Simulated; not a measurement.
Entries from a set of simulations; values are calculated unless marked as measured.

## LaSiSn in the AlB2 type: lattice stability ahead of a resistivity run

It takes space group P-6m2 (No. 187, hexagonal). The conventional cell has a = 4.643 Å, b = 4.643 Å, c = 4.233 Å, α = 90.00°, β = 90.00°, γ = 120.00°. Nearest to La lie 6 Si at 3.42 Å and 6 Sn at 3.42 Å. Nearest to Si lie 3 Sn at 2.68 Å and 6 La at 3.42 Å. Nearest to Sn lie 3 Si at 2.68 Å and 6 La at 3.42 Å. Farther neighbours are not listed.

| Item | Value |
| --- | --- |
| method | DFT PBE, scalar-relativistic, plane waves, PAW; PAW set soft_1 |
| program | unnamed code |
| settings of one run | cutoff 420 eV, 6×6×6 k-mesh, Methfessel-Paxton occupations, smearing width 0.2 eV, 3×3×2 q-mesh, PAW set soft 1 |
| cost | 6 runs, 9.7 min in all on 4 threads of Arm Neoverse V1, shared host (the runs of this entry) |
| notes | The structure was built from a prototype and need not be the compound’s stable phase. The program’s warnings: eigensolver not converged and vibrations at or below zero. The structure is a hand-built model. The structure was built by hand as an ordered model, and its stability against other phases was not tested. |
| phonon run of the rows without a label of their own | PBE, q 3×3×2, k 6×6×6 |
| softest mode on the q mesh | -60.3 cm⁻¹ at q = (0.333, 0.333, 0) |
| highest frequency, solved or plainly interpolated | 245 cm⁻¹ |

The lattice is dynamically unstable at this level: a mode at q = (0.333, 0.333, 0) is imaginary, 60.3i cm⁻¹, so no harmonic coupling constant or resistivity is defined for this structure. These meshes are coarse, and single modes of a metal can move by tens of cm⁻¹ with the k mesh. The phonon runs are not spin-polarised.

[Hosts, paths, dates, database ids (printed as entryN), source tags and the programs' standing remarks are cut or masked in the printed files.]
